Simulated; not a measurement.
# pyrimidine-2,5-diyl with direct metal-carbon ends, between Au (111) faces with adatoms

Where do the molecule's levels lie against the Fermi level, and what passes?

Main program and level: unnamed code; DFT PBE, plane waves, PAW; relaxation of a junction, electrodes held but for their tips, in the first sound run; inputs show where later runs differ.

## (1) Starting point

The cell holds 55 atoms: 47 Au, 4 C, 2 N and 2 H. Cell: a = 8.825 Å, b = 8.825 Å, c = 20.853 Å, α = 90.0°, β = 90.0°, γ = 60.0°. Electrodes: Au (111) 3x3 face with an adatom; the apex atoms were set 6.779 Å apart; the free molecule is c1cncnc1. Regions: lower lead, 28 atoms (28 Au); bridge, 8 atoms (4 C, 2 N and 2 H); upper lead, 19 atoms (19 Au). The structure is stacked along c, and the current runs across the ab planes.

## (2) Relaxing the junction

The bridge and the electrodes' tips relax, while 45 atoms stay at the lead's spacing, so that the ends still repeat as a lead.

Contents of input.yaml:

```yaml
crystal:
  lattice:
    - [8.8246926292, 0.0, 0.0]
    - [4.4123463146, 7.6424079975, 0.0]
    - [0.0, 0.0, 20.8534219637]
  atoms:
    - { symbol: Au, position: [0.833333333, 0.833333333, 0.0] }
    - { symbol: Au, position: [0.833333333, 0.166666667, 0.0] }
    - { symbol: Au, position: [0.833333333, 0.5, 0.0] }
    - { symbol: Au, position: [0.166666667, 0.833333333, 0.0] }
    - { symbol: Au, position: [0.166666667, 0.166666667, 0.0] }
    - { symbol: Au, position: [0.166666667, 0.5, 0.0] }
    - { symbol: Au, position: [0.5, 0.833333333, 0.0] }
    - { symbol: Au, position: [0.5, 0.166666667, 0.0] }
    - { symbol: Au, position: [0.5, 0.5, 0.0] }
    - { symbol: Au, position: [0.944444444, 0.944444444, 0.115174244] }
    - { symbol: Au, position: [0.944444444, 0.277777778, 0.115174244] }
    - { symbol: Au, position: [0.944444444, 0.611111111, 0.115174244] }
    - { symbol: Au, position: [0.277777778, 0.944444444, 0.115174244] }
    - { symbol: Au, position: [0.277777778, 0.277777778, 0.115174244] }
    - { symbol: Au, position: [0.277777778, 0.611111111, 0.115174244] }
    - { symbol: Au, position: [0.611111111, 0.944444444, 0.115174244] }
    - { symbol: Au, position: [0.611111111, 0.277777778, 0.115174244] }
    - { symbol: Au, position: [0.611111111, 0.611111111, 0.115174244] }
    - { symbol: Au, position: [0.055555556, 0.055555556, 0.230348489] }
    - { symbol: Au, position: [0.055555556, 0.388888889, 0.230348489] }
    - { symbol: Au, position: [0.055555556, 0.722222222, 0.230348489] }
    - { symbol: Au, position: [0.388888889, 0.055555556, 0.230348489] }
    - { symbol: Au, position: [0.388888889, 0.388888889, 0.230348489] }
    - { symbol: Au, position: [0.388888889, 0.722222222, 0.230348489] }
    - { symbol: Au, position: [0.722222222, 0.055555556, 0.230348489] }
    - { symbol: Au, position: [0.722222222, 0.388888889, 0.230348489] }
    - { symbol: Au, position: [0.722222222, 0.722222222, 0.230348489] }
    - { symbol: Au, position: [0.5, 0.5, 0.337460536] }
    - { symbol: C, position: [0.499999324, 0.500001213, 0.435564339] }
    - { symbol: "N", position: [0.364428644, 0.500001512, 0.464758156] }
    - { symbol: C, position: [0.368048162, 0.500001263, 0.529289022] }
    - { symbol: C, position: [0.499999525, 0.500000952, 0.564435661] }
    - { symbol: C, position: [0.631950552, 0.500001267, 0.529289012] }
    - { symbol: "N", position: [0.635569877, 0.500001235, 0.464758145] }
    - { symbol: H, position: [0.258058007, 0.500001137, 0.552653355] }
    - { symbol: H, position: [0.741940827, 0.50000129, 0.552653285] }
    - { symbol: Au, position: [0.5, 0.5, 0.662539464] }
    - { symbol: Au, position: [0.277777778, 0.277777778, 0.769651511] }
    - { symbol: Au, position: [0.277777778, 0.611111111, 0.769651511] }
    - { symbol: Au, position: [0.277777778, 0.944444444, 0.769651511] }
    - { symbol: Au, position: [0.611111111, 0.277777778, 0.769651511] }
    - { symbol: Au, position: [0.611111111, 0.611111111, 0.769651511] }
    - { symbol: Au, position: [0.611111111, 0.944444444, 0.769651511] }
    - { symbol: Au, position: [0.944444444, 0.277777778, 0.769651511] }
    - { symbol: Au, position: [0.944444444, 0.611111111, 0.769651511] }
    - { symbol: Au, position: [0.944444444, 0.944444444, 0.769651511] }
    - { symbol: Au, position: [0.388888889, 0.388888889, 0.884825756] }
    - { symbol: Au, position: [0.388888889, 0.722222222, 0.884825756] }
    - { symbol: Au, position: [0.388888889, 0.055555556, 0.884825756] }
    - { symbol: Au, position: [0.722222222, 0.388888889, 0.884825756] }
    - { symbol: Au, position: [0.722222222, 0.722222222, 0.884825756] }
    - { symbol: Au, position: [0.722222222, 0.055555556, 0.884825756] }
    - { symbol: Au, position: [0.055555556, 0.388888889, 0.884825756] }
    - { symbol: Au, position: [0.055555556, 0.722222222, 0.884825756] }
    - { symbol: Au, position: [0.055555556, 0.055555556, 0.884825756] }
kpoints:
  mp_grid: { grid: [2, 2, 1] }
scf:
  occupations: { method: fermi_dirac, width: 0.1 }
hamiltonian:
  xc: pbe
relax:
  constraints:
    - { sites: [0, 1, 2, 3, 4, 5, 6, 7, 8, 9, 10, 11, 12, 13, 14, 15, 16, 17, 18, 19, 20, 21, 22, 23, 24, 25, 26, 37, 38, 39, 40, 41, 42, 43, 44, 45, 46, 47, 48, 49, 50, 51, 52, 53, 54] }
  f_tol: 0.05
  max_steps: 35
```

Started as:

```bash
$ dft run input.yaml --threads 4 --pin off --max-ram 16384MiB --backend cpu --events-out ev --progress --plain --runs-dir out
```

Numbers of over 12 decimals in the logs are rounded to 6 here.

Output:

```text
Warning: the atoms were moved onto the symmetric positions of the space group found under crystal.symmetry.tolerance 1.0e-5 (fractional; no operation is sought that the atoms, as they stand in a round, miss by more than twice it, and no atom is moved by as much as it), and the run uses the moved positions. Before a round's move an operation carried an atom to 2.31e-6 Å from where it should land, the largest such dist [...]
Engine: dft, x86_64-unknown-linux-gnu
Pseudopotentials: kind: paw
Pseudopotential: Au, paw, valence charge 19, recommended cutoff 420 eV (normal), Au.paw
Pseudopotential: C, paw, valence charge 4, recommended cutoff 420 eV (normal), C.paw
Pseudopotential: N, paw, valence charge 5, recommended cutoff 420 eV (normal), N.paw
Pseudopotential: H, paw, valence charge 1, recommended cutoff 420 eV (normal), H.paw
Functional definition: PBE
  parameter kappa = 0.804
  parameter beta = 0.066725
  exchange = pbe_x(kappa = kappa, mu = beta*pi^2/3)
  correlation = pbe_c(beta = beta)
Crystal: 55 atoms, lattice volume = 1406.394 Å³
Basis set: ecut = 420 eV, 27483 PW (Γ), exchange–correlation on 120×120×288 points (8 copies of the dense FFT grid, shifted against one another)
Bands: 553, of which v1, the nominal top of the filled ones, is band 461 counted from 1 (460 counted from 0)
Symmetry: 2 space group operations
Space group: Cm (ITA 8), of the structure as read, at distance tolerance 1.1e-4 Å
k-points: 3 of 4
Non-local potential: Au, projectors of the file, l = 0: 3, l = 1: 2, l = 2: 2, l = 3: 1
Non-local potential: C, projectors of the file, l = 0: 2, l = 1: 2, l = 2: 1
Non-local potential: N, projectors of the file, l = 0: 2, l = 1: 2, l = 2: 1
Non-local potential: H, projectors of the file, l = 0: 2, l = 1: 1
PAW form: soft (Blöchl's): semilocal exchange-correlation on the pseudo side does not see the compensation charge
PAW one-centre angular grid: Au, 590 points (default); XC on 64 Gauss nodes
PAW one-centre angular grid: C, 110 points (default); XC on 64 Gauss nodes
PAW one-centre angular grid: N, 110 points (default); XC on 64 Gauss nodes
PAW one-centre angular grid: H, 110 points (default); XC on 64 Gauss nodes
Initial density: superposition of atomic densities (neutral atoms: chi_scale 0, normalization atom), corrected by the library's trained network
Initial wavefunctions: pseudopotential atomic-orbital guess
Functional: x = pbe(κ = 0.804, μ = 0.219515), c = pbe(β = 0.066725)
SCF iter   1: F=—  HF=-619811.606917 eV  |F-HF|=—  |Δ(HF+E_count)|=         —  Δρ=4.16e-3  dr2=2.83e0  ethr=1.77e-3  ⟨swp⟩=6.0  Hψ=6283  notcnv=0  defer=123
preconditioner: auto → LDOS  [metal: Δε(μ)=0.122 eV  Ē_g=9.080 eV  σ=0.100 eV  W_gap=0.27  n_scr=400 (ndim 8)  ℏωp=23.1 eV  f_vac=0.321  D(μ)=33.59/eV (n_scr^D=210)  β→1.0]
SCF iter   2: F=—  HF=-619811.503613 eV  |F-HF|=—  |Δ(HF+E_count)|=   1.03e-1  Δρ=2.85e-3  dr2=2.07e-1  ethr=3.08e-4  ⟨swp⟩=2.0  Hψ=2015  notcnv=0  defer=193
SCF iter   3: F=—  HF=-619811.486992 eV  |F-HF|=—  |Δ(HF+E_count)|=   1.66e-2  Δρ=1.43e-3  dr2=7.75e-2  ethr=2.25e-5  ⟨swp⟩=2.7  Hψ=3051  notcnv=0  defer=191
SCF iter   4: F=—  HF=-619811.478061 eV  |F-HF|=—  |Δ(HF+E_count)|=   8.93e-3  Δρ=3.82e-4  dr2=1.59e-2  ethr=8.42e-6  ⟨swp⟩=2.0  Hψ=2563  notcnv=0  defer=191
SCF iter   5: F=—  HF=-619811.479620 eV  |F-HF|=—  |Δ(HF+E_count)|=   1.56e-3  Δρ=1.42e-4  dr2=1.25e-3  ethr=1.72e-6  ⟨swp⟩=2.0  Hψ=2293  notcnv=0  defer=191
SCF iter   6: F=—  HF=-619811.479516 eV  |F-HF|=—  |Δ(HF+E_count)|=   1.04e-4  Δρ=4.49e-5  dr2=1.49e-4  ethr=1.36e-7  ⟨swp⟩=2.0  Hψ=2276  notcnv=0  defer=191
SCF iter   7: F=-619811.479489 eV  HF=-619811.479500 eV  |F-HF|=1.16e-5  |Δ(HF+E_count)|=   1.57e-5  Δρ=1.77e-5  dr2=1.32e-5  ethr=6.79e-9  ⟨swp⟩=2.0  Hψ=5234  notcnv=0
SCF 1 converged in 7 iterations: F = -619811.479489 eV  dr2 = 1.32e-5
  greatest PAW one-centre occupation: 1.000 electrons in one spin orbital (limit 2), on the Au atom at site 0 (counted from 0), in its partial waves of l = 0
relax step   1: F+E_penalty+E_count = -619811.47948860 eV  Δ(F+E_penalty+E_count) = +0.000e0 eV  max|allowed force component| = 1.026e0 eV/Å  Δτ_max = 0.0000 Å  (7 SCF iters, dr2 threshold 6.25e-5 eV, accepted)
Initial density: handed on by an earlier stage of this run
Initial wavefunctions: those handed on with the density
iter 1 solved again at ethr=5.26e-6 eV; its pass at ethr=3.10e-3 eV (dr2=4.84e-2 eV) is discarded
SCF iter   1: F=—  HF=-619811.532817 eV  |F-HF|=—  |Δ(HF+E_count)|=         —  Δρ=1.94e-3  dr2=4.72e-2  ethr=5.26e-6  ⟨swp⟩=2.7  Hψ=5034  notcnv=0  defer=193
preconditioner: auto → LDOS  [metal: Δε(μ)=0.142 eV  Ē_g=9.126 eV  σ=0.100 eV  W_gap=0.32  n_scr=400 (ndim 8)  ℏωp=23.1 eV  f_vac=0.322  D(μ)=30.57/eV (n_scr^D=174)  β→1.0]
SCF iter   2: F=—  HF=-619811.529495 eV  |F-HF|=—  |Δ(HF+E_count)|=   3.32e-3  Δρ=8.14e-4  dr2=1.96e-2  ethr=5.12e-6  ⟨swp⟩=3.0  Hψ=3147  notcnv=0  defer=193
SCF iter   3: F=—  HF=-619811.525619 eV  |F-HF|=—  |Δ(HF+E_count)|=   3.88e-3  Δρ=2.19e-4  dr2=1.18e-3  ethr=2.13e-6  ⟨swp⟩=2.7  Hψ=2714  notcnv=0  defer=193
SCF iter   4: F=—  HF=-619811.525379 eV  |F-HF|=—  |Δ(HF+E_count)|=   2.40e-4  Δρ=4.10e-5  dr2=4.13e-5  ethr=1.28e-7  ⟨swp⟩=3.0  Hψ=3085  notcnv=0  defer=193
SCF iter   5: F=-619811.525368 eV  HF=-619811.525375 eV  |F-HF|=6.69e-6  |Δ(HF+E_count)|=   4.80e-6  Δρ=1.26e-5  dr2=7.38e-6  ethr=4.48e-9  ⟨swp⟩=4.0  Hψ=4645  notcnv=0
SCF 2 converged in 5 iterations: F = -619811.525368 eV  dr2 = 7.38e-6
relax step   2: F+E_penalty+E_count = -619811.52536797 eV  Δ(F+E_penalty+E_count) = -4.588e-2 eV  max|allowed force component| = 4.590e-1 eV/Å  Δτ_max = 0.0362 Å  (5 SCF iters, dr2 threshold 6.59e-5 eV, accepted)
SCF iter   1: F=—  HF=-619811.535862 eV  |F-HF|=—  |Δ(HF+E_count)|=         —  Δρ=1.04e-3  dr2=1.93e-2  ethr=1.11e-5  ⟨swp⟩=3.7  Hψ=3640  notcnv=0  defer=193
preconditioner: auto → LDOS  [metal: Δε(μ)=0.137 eV  Ē_g=9.123 eV  σ=0.100 eV  W_gap=0.31  n_scr=400 (ndim 8)  ℏωp=23.1 eV  f_vac=0.321  D(μ)=30.60/eV (n_scr^D=174)  β→1.0]
SCF iter   2: F=—  HF=-619811.535065 eV  |F-HF|=—  |Δ(HF+E_count)|=   7.97e-4  Δρ=7.87e-4  dr2=1.20e-2  ethr=2.09e-6  ⟨swp⟩=3.0  Hψ=3587  notcnv=0  defer=193
SCF iter   3: F=—  HF=-619811.534685 eV  |F-HF|=—  |Δ(HF+E_count)|=   3.79e-4  Δρ=1.55e-4  dr2=4.28e-4  ethr=1.30e-6  ⟨swp⟩=3.0  Hψ=3139  notcnv=0  defer=193
SCF iter   4: F=—  HF=-619811.534606 eV  |F-HF|=—  |Δ(HF+E_count)|=   7.93e-5  Δρ=3.40e-5  dr2=1.99e-5  ethr=4.64e-8  ⟨swp⟩=3.0  Hψ=3085  notcnv=0  defer=193
[...]
relax step   4: F+E_penalty+E_count = -619811.53498646 eV  Δ(F+E_penalty+E_count) = -3.837e-4 eV  max|allowed force component| = 1.120e-2 eV/Å  Δτ_max = 0.0114 Å  (7 SCF iters, accepted)
SCF converged after 7 iterations
Free energy (F): -619811.534986 eV
Harris-Foulkes:  -619811.534986 eV  (|F-HF|=1.78e-8)
Internal energy: -619810.558587 eV  (E = F + TS)
E sigma→0 (E₀):  -619811.046787 eV
Entropy (-TS):   -0.976399 eV (-17.753 meV/atom)
Fermi energy:    9.882173 eV
--- Per-component energies (eV) ---
  E_band       = -18954.319017
  E_kinetic    = 29026.745944
  E_local      = -612511.377334  (includes V_loc(G=0)·N_el)
  E_nonlocal   = 3700.888720
  E_hartree    = 295598.702085
  E_xc         = -11009.604684
  E_vxc        = -13297.301379  (∫ρ·V_xc dr)
  E_paw        = -456873.086296  (= ΣΔE_a)
  E_vpaw       = -17070.751435  (= ΣTr[D̂ρ^β])
  E_aug_tail   = 0.063118  (compensation charges beyond the density's cutoff)
  E_ewald      = 132257.109861
  E_smearing   = -0.976399  (= −TS)
  E_closure    = -0.000000  (closes the sum)
  Σ components = -619811.534986   (vs F -619811.534986, Δ=0.00e0)
--- Forces (eV/Å), atoms counted from 1 ---
  atom   1  Au     0.00000000     0.00381054    -0.00601677
  atom   2  Au     0.00426482    -0.00713962     0.00431049
  atom   3  Au     0.00087684    -0.00064015     0.00333602
  atom   4  Au    -0.00423905     0.00683113     0.00519617
  atom   5  Au     0.00000000    -0.00223273     0.01542671
  atom   6  Au    -0.00087684    -0.00064015     0.00333602
  atom   7  Au     0.00423905     0.00683113     0.00519617
  atom   8  Au    -0.00426482    -0.00713962     0.00431049
  atom   9  Au     0.00000000     0.00006616    -0.00487301
  atom  10  Au    -0.00970829    -0.01012060    -0.24124525
  atom  11  Au    -0.04118818     0.02586526    -0.20995574
  atom  12  Au     0.00000000     0.01419739    -0.24106796
  atom  13  Au     0.00000000    -0.04313840    -0.21326384
  atom  14  Au     0.04118818     0.02586526    -0.20995574
  atom  15  Au     0.01556299    -0.01049698    -0.30209828
  atom  16  Au     0.00970829    -0.01012060    -0.24124525
  atom  17  Au     0.00000000     0.02517935    -0.30348864
  atom  18  Au    -0.01556299    -0.01049698    -0.30209828
  atom  19  Au     0.00518434     0.00000767     0.10362038
  atom  20  Au     0.00000000    -0.00458696     0.10487655
  atom  21  Au    -0.08317011     0.05144026     0.13304885
  atom  22  Au    -0.00518434     0.00000767     0.10362038
  atom  23  Au    -0.16873652    -0.09002732     0.19660887
  atom  24  Au     0.00000000     0.18599956     0.20184552
  atom  25  Au     0.00000000    -0.10374422     0.12947274
  atom  26  Au     0.16873652    -0.09002732     0.19660887
  atom  27  Au     0.08317011     0.05144026     0.13304885
  atom  28  Au     0.00000000    -0.00015057     0.00755288
  atom  29  C      0.00000000     0.00232541     0.00746322
  atom  30  N     -0.00484199    -0.00017478     0.00514058
  atom  31  C      0.00101596    -0.00360164    -0.00095289
  atom  32  C      0.00000000     0.00205197     0.00005669
  atom  33  C     -0.00101596    -0.00360164    -0.00095289
  atom  34  N      0.00484199    -0.00017478     0.00514058
  atom  35  H      0.00820412     0.00156969     0.00047701
  atom  36  H     -0.00820412     0.00156969     0.00047701
  atom  37  Au     0.00000000     0.00030644     0.01120135
  atom  38  Au    -0.07774030    -0.04285328    -0.13188019
  atom  39  Au    -0.12780746     0.06781513    -0.23050798
  atom  40  Au     0.00000000     0.09806235    -0.12336777
[...]
atom  44  Au     0.07774030    -0.04285328    -0.13188019
  atom  45  Au     0.00000000     0.00528640    -0.11474481
  atom  46  Au    -0.00565700    -0.00527072    -0.10261817
  atom  47  Au     0.01149530     0.00946016     0.30832820
  atom  48  Au     0.00000000    -0.02014422     0.30861537
  atom  49  Au    -0.00523480     0.00556480     0.24126443
  atom  50  Au    -0.01149530     0.00946016     0.30832820
  atom  51  Au    -0.04375594    -0.02721710     0.21299269
  atom  52  Au     0.00000000     0.04738948     0.20872423
  atom  53  Au     0.00000000    -0.00773141     0.24570345
  atom  54  Au     0.04375594    -0.02721710     0.21299269
  atom  55  Au     0.00523480     0.00556480     0.24126443
  max |Σ_I F_I| component: 7.52e-5 eV/Å
--- Relaxed structure (4 steps of the walk, 4 accepted, 0 SCFs on fresh bases) ---
  F+E_penalty+E_count = -619811.53498646 eV   max|allowed force component| = 1.120e-2 eV/Å
  atoms:
    - { symbol: Au, position: [0.8333333335, 0.833333, 0.0] }
    - { symbol: Au, position: [0.833333, 0.166667, 0.0] }
    - { symbol: Au, position: [0.833333, 0.500000, 0.0] }
    - { symbol: Au, position: [0.166667, 0.833333, 0.0] }
    - { symbol: Au, position: [0.166667, 0.166667, 0.0] }
    - { symbol: Au, position: [0.166667, 0.500000, 0.0] }
    - { symbol: Au, position: [0.500000, 0.833333, 0.0] }
    - { symbol: Au, position: [0.500000, 0.166667, 0.0] }
    - { symbol: Au, position: [0.500000, 0.500000, 0.0] }
    - { symbol: Au, position: [0.944444, 0.944444, 0.115174244] }
    - { symbol: Au, position: [0.944444, 0.277777778, 0.115174244] }
    - { symbol: Au, position: [0.944444, 0.611111111, 0.115174244] }
    - { symbol: Au, position: [0.277778, 0.944444, 0.115174244] }
    - { symbol: Au, position: [0.277778, 0.277777778, 0.115174244] }
    - { symbol: Au, position: [0.277778, 0.611111111, 0.115174244] }
    - { symbol: Au, position: [0.6111111115, 0.944444, 0.115174244] }
    - { symbol: Au, position: [0.611111, 0.277777778, 0.115174244] }
    - { symbol: Au, position: [0.611111, 0.611111111, 0.115174244] }
    - { symbol: Au, position: [0.055556, 0.055556, 0.230348489] }
    - { symbol: Au, position: [0.055556, 0.388889, 0.230348489] }
    - { symbol: Au, position: [0.055556, 0.722222222, 0.230348489] }
    - { symbol: Au, position: [0.388889, 0.055556, 0.230348489] }
    - { symbol: Au, position: [0.388889, 0.388889, 0.230348489] }
    - { symbol: Au, position: [0.388889, 0.722222222, 0.230348489] }
    - { symbol: Au, position: [0.722222222, 0.055556, 0.230348489] }
    - { symbol: Au, position: [0.722222, 0.388889, 0.230348489] }
    - { symbol: Au, position: [0.722222, 0.722222222, 0.230348489] }
    - { symbol: Au, position: [0.500582, 0.498836, 0.337111] }
    - { symbol: C, position: [0.500627, 0.498747, 0.435233] }
    - { symbol: N, position: [0.366344, 0.499032, 0.463442] }
    - { symbol: C, position: [0.365740, 0.499457, 0.528295] }
    - { symbol: C, position: [0.500261, 0.499478, 0.563901] }
    - { symbol: C, position: [0.634803, 0.499457, 0.528295] }
    - { symbol: N, position: [0.634624, 0.499032, 0.463442] }
    - { symbol: H, position: [0.254028, 0.499693, 0.550894] }
    - { symbol: H, position: [0.746279, 0.499693, 0.550894] }
    - { symbol: Au, position: [0.500536, 0.498928, 0.662143] }
    - { symbol: Au, position: [0.277778, 0.277777778, 0.769652] }
    - { symbol: Au, position: [0.277778, 0.611111111, 0.769652] }
    - { symbol: Au, position: [0.277778, 0.944444, 0.769652] }
    - { symbol: Au, position: [0.611111, 0.277777778, 0.769652] }
    - { symbol: Au, position: [0.611111, 0.611111111, 0.769652] }
    - { symbol: Au, position: [0.6111111115, 0.944444, 0.769652] }
    - { symbol: Au, position: [0.944444, 0.277777778, 0.769652] }
    - { symbol: Au, position: [0.944444, 0.611111111, 0.769652] }
    - { symbol: Au, position: [0.944444, 0.944444, 0.769652] }
    - { symbol: Au, position: [0.388889, 0.388889, 0.884826] }
    - { symbol: Au, position: [0.388889, 0.722222222, 0.884826] }
    - { symbol: Au, position: [0.388889, 0.055556, 0.884826] }
    - { symbol: Au, position: [0.722222, 0.388889, 0.884826] }
    - { symbol: Au, position: [0.722222, 0.722222222, 0.884826] }
    - { symbol: Au, position: [0.722222222, 0.055556, 0.884826] }
    - { symbol: Au, position: [0.055556, 0.388889, 0.884826] }
    - { symbol: Au, position: [0.055556, 0.722222222, 0.884826] }
    - { symbol: Au, position: [0.055556, 0.055556, 0.884826] }
```

Elapsed: 2.3 min, on 4 threads of Intel Xeon Platinum 8259CL at 2.50GHz (Skylake/Cascade Lake), shared host; peak memory 8.1 GiB; 8.6 min of CPU time.

This run has no spin polarisation although its electron count is odd.

The steps of the relaxation:

```
step  energy less that of the first step (eV)  largest force component (eV/Å)
   1                                   0.0000                          1.0265
   2                                  -0.0459                          0.4590
   3                                  -0.0551                          0.0741
   4                                  -0.0555                          0.0112
```

The run keeps the 2 symmetry operations that it works with, so distortions that break them were not tested.

The atoms that moved most (Å):

```
atom      dx      dy      dz  length
 H35  -0.037  -0.002  -0.037   0.052
 H36   0.037  -0.002  -0.037   0.052
 N30   0.013  -0.007  -0.027   0.031
 N34  -0.013  -0.007  -0.027   0.031
 C33   0.023  -0.004  -0.021   0.031
 C31  -0.023  -0.004  -0.021   0.031
 C32   0.000  -0.004  -0.011   0.012
 C29   0.000  -0.010  -0.007   0.012
```

This step gave:

```
energy at zero smearing : -619811.0468 eV
```

The largest force component on a free atom ends at 0.011 eV/Å, under the limit of 0.05. The apex atoms end 6.78 Å apart, and their nearest bridge atoms lie at 2.05 Å (Au–C) and 2.05 Å (Au–C).

(Part 1 of 3 ends here.)

[Logs are printed without paths, hosts, clocks, repeated set-up lines and the standing remarks that a program may print on its own settings, such as how far it seeks lower states.]

[Hosts, paths, dates, database ids (printed as entryN), source tags and the programs' standing remarks are cut or masked in the printed files.]
